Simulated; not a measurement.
**From PBE to G0W0: MoS2/MoS2/MoS2 (multilayer of trigonal-prismatic sheets)**

How far does one-shot GW move the PBE gap of MoS2/MoS2/MoS2 (multilayer of trigonal-prismatic sheets)?

Calculated with an electronic-structure code; PBE, then G0W0 on it, plane waves, PAW.

## (1) Starting point

The cell holds 9 atoms: 3 Mo and 6 S. Cell: a = 3.151 Å, b = 3.151 Å, c = 53.700 Å, α = 90.0°, β = 90.0°, γ = 120.0°. Regions: layer 1 (MoS2), 3 atoms (1 Mo and 2 S); layer 2 (MoS2), 3 atoms (1 Mo and 2 S); layer 3 (MoS2), 3 atoms (1 Mo and 2 S). Vacuum lies along c.

As a file:

```cif
data_structure
_symmetry_space_group_name_H-M 'P 1'
_symmetry_Int_Tables_number 1
_cell_length_a 3.1509
_cell_length_b 3.1509
_cell_length_c 53.7000
_cell_angle_alpha 90.000
_cell_angle_beta 90.000
_cell_angle_gamma 120.000
_cell_volume 461.72
loop_
_atom_site_label
_atom_site_type_symbol
_atom_site_fract_x
_atom_site_fract_y
_atom_site_fract_z
_atom_site_occupancy
Mo1 Mo 0.33333 0.66667 0.38729 1
S2 S 0.66667 0.33333 0.41646 1
S3 S 0.66667 0.33333 0.35810 1
Mo4 Mo 0.66667 0.33333 0.50000 1
S5 S 0.33333 0.66667 0.52915 1
S6 S 0.33333 0.66667 0.47085 1
Mo7 Mo 0.33333 0.66667 0.61271 1
S8 S 0.66667 0.33333 0.64190 1
S9 S 0.66667 0.33333 0.58354 1
```

The structure was relaxed with PBE-D3(BJ). The runs that relaxed it are not among those shown. The default PAW set here is soft_2. Its files were made with PBE. The Coulomb interaction is cut off across the vacuum.

## (2) The PBE band structure

Levels along a band path and on the mesh show where this functional puts the band edges.

This step: DFT, PBE, plane waves, PAW.

File input.yaml:

```yaml
crystal:
  lattice:
    - [3.1509200992, 0.0, 0.0]
    - [-1.5754600496, 2.7287768512, 0.0]
    - [0.0, 0.0, 53.7]
  atoms:
    - { symbol: Mo, position: [0.3333333333, 0.6666666667, 0.3872916355] }
    - { symbol: S, position: [0.6666666667, 0.3333333333, 0.4164551226] }
    - { symbol: S, position: [0.6666666667, 0.3333333333, 0.3580969431] }
    - { symbol: Mo, position: [0.6666666667, 0.3333333333, 0.5] }
    - { symbol: S, position: [0.3333333333, 0.6666666667, 0.5291484204] }
    - { symbol: S, position: [0.3333333333, 0.6666666667, 0.4708515796] }
    - { symbol: Mo, position: [0.3333333333, 0.6666666667, 0.6127083645] }
    - { symbol: S, position: [0.6666666667, 0.3333333333, 0.6419030569] }
    - { symbol: S, position: [0.6666666667, 0.3333333333, 0.5835448774] }
  periodic: [true, true, false]
kpoints:
  mp_grid: { grid: [9, 9, 1] }
  band_path:
    path:
      - [0, 0, 0]
      - [0.5, 0, 0]
      - [0.3333333333333, 0.3333333333333, 0]
      - [0, 0, 0]
    npoints: 10
hamiltonian:
  xc: pbe
scf:
  occupations: { method: fermi_dirac, width: 0.02 }
  n_extra_bands: 7
output:
  eigenvalues: true
  write_density: true
  write_potential: true
  elf: true
  volumetric_format: npy
```

The run is started by

```
$ dft run input.yaml --threads 3 --pin off --max-ram 92160MiB --backend cuda --events-out ev --progress --plain --runs-dir out --devices 1 --max-vram 13GiB  # rebuilt from the run's record
```

Numbers of over 12 decimals in the logs are rounded to 6 here.

Output:

```text
scf.n_extra_bands = 7 over 39 filled bands (N_el = 78.0): the run solves 46 bands
GPUs: using 1 of 1 available (devices: 1).
Engine: dft, x86_64-unknown-linux-gnu
Pseudopotentials: kind: paw
Pseudopotential: Mo, paw, valence charge 14, recommended cutoff 420 eV (normal), Mo.paw
Pseudopotential: S, paw, valence charge 6, recommended cutoff 420 eV (normal), S.paw
Functional definition: PBE
  parameter kappa = 0.804
  parameter beta = 0.066725
  exchange = pbe_x(kappa = kappa, mu = beta*pi^2/3)
  correlation = pbe_c(beta = beta)
device memory: the entry about to start is reckoned to put 6.0 GiB on a device that reports 29.3 GiB free (of which the cap on the GPU budget leaves the run 13.0 GiB)
GPU FFT provider: cuFFT
GPU libraries: cuBLAS 13.8.2, cuFFT 12.4.0, cuSOLVER 12.3.4
Crystal: 9 atoms, lattice volume = 461.721 Å³
Basis set: ecut = 420 eV, 8939 PW (Γ)
Bands: 46, of which v1, the nominal top of the filled ones, is band 39 counted from 1 (38 counted from 0)
Symmetry: 12 space group operations
Space group: P-6m2 (ITA 187), of the structure as read, at distance tolerance 7.7e-5 Å
k-points: 12 of 81 (time reversal used)
Non-local potential: Mo, projectors of the file, l = 0: 3, l = 1: 2, l = 2: 2, l = 3: 1
Non-local potential: S, projectors of the file, l = 0: 2, l = 1: 2, l = 2: 2
PAW form: soft (Blöchl's): semilocal exchange-correlation on the pseudo side does not see the compensation charge
PAW one-centre angular grid: Mo, 590 points (default); XC on 64 Gauss nodes
PAW one-centre angular grid: S, 110 points (default); XC on 64 Gauss nodes
Initial density: superposition of atomic densities (neutral atoms: chi_scale 0, normalization atom), corrected by the library's trained network
Initial wavefunctions: pseudopotential atomic-orbital guess
GPU buffer pool allocated for 207360 grid points (all kernels)
GPU transforms: local potential and band sums: pruned to the plane-wave sphere, on 24×24×360
Functional: x = pbe(κ = 0.804, μ = 0.219515), c = pbe(β = 0.066725)
SCF iter   1: F=—  HF=-20288.267173 eV  |F-HF|=—  |Δ(HF+E_count)|=         —  Δρ=3.42e-3  dr2=1.12e-1  ethr=1.77e-3  ⟨swp⟩=11.8  Hψ=3563  notcnv=0
preconditioner: auto → Resta (q_TF=auto, 2.029 Å⁻¹)  ε∞=3.8  [insulator: Δε(μ)=1.031 eV  Ē_g=7.606 eV  σ=0.020 eV  W_gap=1.00  n_scr=34 (ndim 8)  ℏωp=12.7 eV  f_vac=0.650  D(μ)=0.00/eV (n_scr^D=0)  ε∞_Penn≈3.8  vacuum switching on, ρ_ref=4.2e-3 e/Å³]
SCF iter   2: F=—  HF=-20288.282069 eV  |F-HF|=—  |Δ(HF+E_count)|=   1.49e-2  Δρ=2.29e-3  dr2=7.39e-2  ethr=1.43e-4  ⟨swp⟩=4.4  Hψ=1376  notcnv=0  defer=15
SCF iter   3: F=—  HF=-20288.278445 eV  |F-HF|=—  |Δ(HF+E_count)|=   3.62e-3  Δρ=1.49e-3  dr2=3.10e-3  ethr=9.47e-5  ⟨swp⟩=3.9  Hψ=1092  notcnv=0  defer=13
SCF iter   4: F=—  HF=-20288.283658 eV  |F-HF|=—  |Δ(HF+E_count)|=   5.21e-3  Δρ=1.77e-4  dr2=3.40e-4  ethr=3.98e-6  ⟨swp⟩=3.8  Hψ=1512  notcnv=0  defer=13
SCF iter   5: F=—  HF=-20288.283637 eV  |F-HF|=—  |Δ(HF+E_count)|=   2.08e-5  Δρ=6.80e-5  dr2=2.72e-5  ethr=4.35e-7  ⟨swp⟩=3.2  Hψ=1110  notcnv=0  defer=13
SCF iter   6: F=—  HF=-20288.283806 eV  |F-HF|=—  |Δ(HF+E_count)|=   1.69e-4  Δρ=5.43e-5  dr2=3.70e-5  ethr=3.48e-8  ⟨swp⟩=4.1  Hψ=1480  notcnv=0  defer=13
SCF iter   7: F=—  HF=-20288.283803 eV  |F-HF|=—  |Δ(HF+E_count)|=   3.31e-6  Δρ=8.78e-6  dr2=7.86e-7  ethr=3.48e-8  ⟨swp⟩=2.2  Hψ=779  notcnv=0  defer=13
SCF iter   8: F=—  HF=-20288.283803 eV  |F-HF|=—  |Δ(HF+E_count)|=   8.10e-8  Δρ=5.50e-6  dr2=3.54e-7  ethr=1.01e-9  ⟨swp⟩=3.4  Hψ=1365  notcnv=0  defer=13
SCF iter   9: F=—  HF=-20288.283803 eV  |F-HF|=—  |Δ(HF+E_count)|=   1.34e-8  Δρ=4.63e-6  dr2=2.46e-7  ethr=4.53e-10  ⟨swp⟩=2.9  Hψ=1062  notcnv=0  defer=13
SCF iter  10: F=-20288.283803 eV  HF=-20288.283803 eV  |F-HF|=1.52e-9  |Δ(HF+E_count)|=   3.39e-8  Δρ=8.98e-7  dr2=4.81e-9  ethr=1.28e-10  ⟨swp⟩=9.9  Hψ=2122  notcnv=0
SCF 1 converged in 10 iterations: F = -20288.283803 eV  dr2 = 4.81e-9
  greatest PAW one-centre occupation: 0.998 electrons in one spin orbital (limit 2), on the Mo atom at site 3 (counted from 0), in its partial waves of l = 0
device memory: the entry about to start is reckoned to put 4.2 GiB on a device that reports 29.2 GiB free (of which the cap on the GPU budget leaves the run 13.0 GiB)
NSCF: frozen V_eff on 31 k-points
WARN: The output density's exchange-correlation potential varies sharply where the density is thin. Do not read a vacuum level from v_tot or v_xc, or from such a field of the output density. On a cell that repeats whose density bears no net charge and no dipole along the vacuum's axis use v_es (v_loc + v_h of the components); under efield.dipole_correction with no amplitude use v_es + v_field, which holds any externa [...]
SCF converged after 10 iterations
Free energy (F): -20288.283803 eV
Harris-Foulkes:  -20288.283803 eV  (|F-HF|=1.52e-9)
Internal energy: -20288.283803 eV  (E = F + TS)
E sigma→0 (E₀):  -20288.283803 eV
Fermi energy:    -4.785039 eV
--- Per-component energies (eV) ---
  E_band       = -1729.167733
  E_kinetic    = 1970.670388
  E_local      = -489868.818494  (includes V_loc(G=0)·N_el)
  E_nonlocal   = 597.685929
  E_hartree    = 243623.992590
  E_xc         = -1136.583065
  E_vxc        = -1216.469230  (∫ρ·V_xc dr)
  E_paw        = -13204.739019  (= ΣΔE_a)
  E_vpaw       = -460.209952  (= ΣTr[D̂ρ^β])
  E_aug_tail   = 0.000121  (compensation charges beyond the density's cutoff)
  E_ewald      = 237729.507747
  E_smearing   = -0.000000  (= −TS)
  E_closure    = 0.000000  (closes the sum)
  Σ components = -20288.283803   (vs F -20288.283803, Δ=0.00e0)
--- Band table (eV; the first three rows and the last of 12) ---
  k-point 0: bands = [... 35 lower, -6.9552, -6.2681, -5.6311, -5.3007, -3.1159, -3.1159, -3.0956, -3.0956, ... 3 higher]
  k-point 1: bands = [... 35 lower, -6.6520, -6.2856, -5.8202, -5.6418, -3.3191, -3.2972, -3.2834, -3.2782, ... 3 higher]
  k-point 2: bands = [... 35 lower, -6.8764, -6.5850, -6.4900, -6.4851, -3.9278, -3.7032, -3.5432, -3.4415, ... 3 higher]
  k-point 11: bands = [... 35 lower, -8.0082, -6.0103, -5.9352, -5.8675, -4.1471, -4.1365, -4.1355, -3.3425, ... 3 higher]
```

Elapsed: 11 s, on 1 × NVIDIA H100 80GB HBM3 (shared by 6 runs) with 3 threads of AMD EPYC 7R13 (Zen 3), shared host; peak memory 1.1 GiB.

Reading the cycles: dr2 is the Hartree energy of the density residual (eV), the measure of convergence; HF is the Harris–Foulkes estimate of the energy, which meets the free energy F at convergence.

This step gave:

```
filled bands                    : 39
gap                             : 1.005 eV
valence top at                  : Γ
conduction bottom at            : k = (0.167, 0.167, 0.000)
least direct gap                : 1.720 eV
cell height                     : 53.7 Å
thickness between outer atoms   : 15.24 Å
ionisation potential (top face) : 5.301 eV
electron affinity (top face)    : 4.296 eV
```

Over mesh and path the gap is 1.005 eV, from k = Γ to k = (0.167, 0.167, 0.000). The least direct gap found is 1.720 eV, at k = (0.333, 0.333, 0.000). On the 9×9×1 mesh alone the same run gives 1.081 eV, so that mesh misses an edge of PBE: 1.081 − 1.005 = +0.076 eV. The program's warnings for this run: xc potential rough in thin density.

The electronic bands at the labelled points (eV, zero at the top of the highest nominally filled band):

```tsv
point	band 36	band 37	band 38	band 39	band 40	band 41	band 42	band 43
Γ	-1.65	-0.97	-0.33	0.00	2.18	2.18	2.21	2.21
halfway	-1.71	-1.44	-1.36	-1.34	1.34	1.59	1.68	1.78
M	-1.46	-1.35	-1.28	-1.25	1.71	1.73	1.75	2.13
halfway	-2.36	-1.02	-0.93	-0.86	1.56	1.62	1.66	2.40
K	-2.71	-0.71	-0.63	-0.57	1.15	1.16	1.17	1.96
halfway	-1.61	-1.44	-1.42	-1.42	1.00	1.28	1.59	1.82
Γ	-1.65	-0.97	-0.33	0.00	2.18	2.18	2.21	2.21
```

Valence density in the ca plane at fractional y = 0.333, with atoms of S and Mo within 0.2 Å of it. It is the smooth field of the valence electrons, not physical close to the nuclei.

Ten steps, logarithmic in the rise over the least value, from '0' (0.0 e/Å³) to '9' (6.5 e/Å³), each cell a mean:
```
00000000000000001345554434455543111233457764
00000000000000002456565434565664211123479986
00000000000000002465355434564565211123589997
00000000000000002456565434566654211223479986
00000000000000001245554444455543111234456654
00000000000000000123334455433321112344443334
00000000000000000112233555432211112445433334
00000000000000000123444454444321112344444444
```
Columns run along c (16.0 Å, from fractional 0.22 to 0.52 of the cell), rows up along a (3.2 Å). Atoms in or near the plane, at fractional coordinates: S at (0.42, 0.67), S at (0.36, 0.67), Mo at (0.50, 0.67).

Electrostatic potential energy in the ca plane at fractional y = 0.333, with atoms of S and Mo within 0.2 Å of it. With pseudopotentials it is smooth inside the atoms' cores, unlike the true potential.

Ten even steps from '0' (-49 eV) to '9' (0 eV), each cell a mean:
```
99999999999999999975468888864479999998852137
99999999999999999841116888621137999998610003
99999999999999999722315888612227999998500002
99999999999999999841126888721148999998610004
99999999999999999986568777875579999988863247
99999999999999999999887656788999999877888788
99999999999999999999987545789999999877888888
99999999999999999998888666788899999888887778
```
Columns run along c (16.0 Å, from fractional 0.22 to 0.52 of the cell; values clipped at the 3rd and 97th percentile), rows up along a (3.2 Å). Atoms in or near the plane, at fractional coordinates: S at (0.42, 0.67), S at (0.36, 0.67), Mo at (0.50, 0.67).

(Part 1 of 2 ends here.)

[Paths, hosts, dates, memory and timing lines, banners, echoed tables and standing remarks are left out of the program output.]

[Logs are printed without paths, hosts, clocks, repeated set-up lines and the standing remarks that a program may print on its own settings, such as how far it seeks lower states.]

[Runs of the session that timed out or met a known fault of the program may be left out.]

[Cells called generated may have been cut or substituted from an entry of the Crystallography Open Database or the Materials Project.]

[Hosts, paths, dates, database ids (printed as entryN), source tags and the programs' standing remarks are cut or masked in the printed files.]
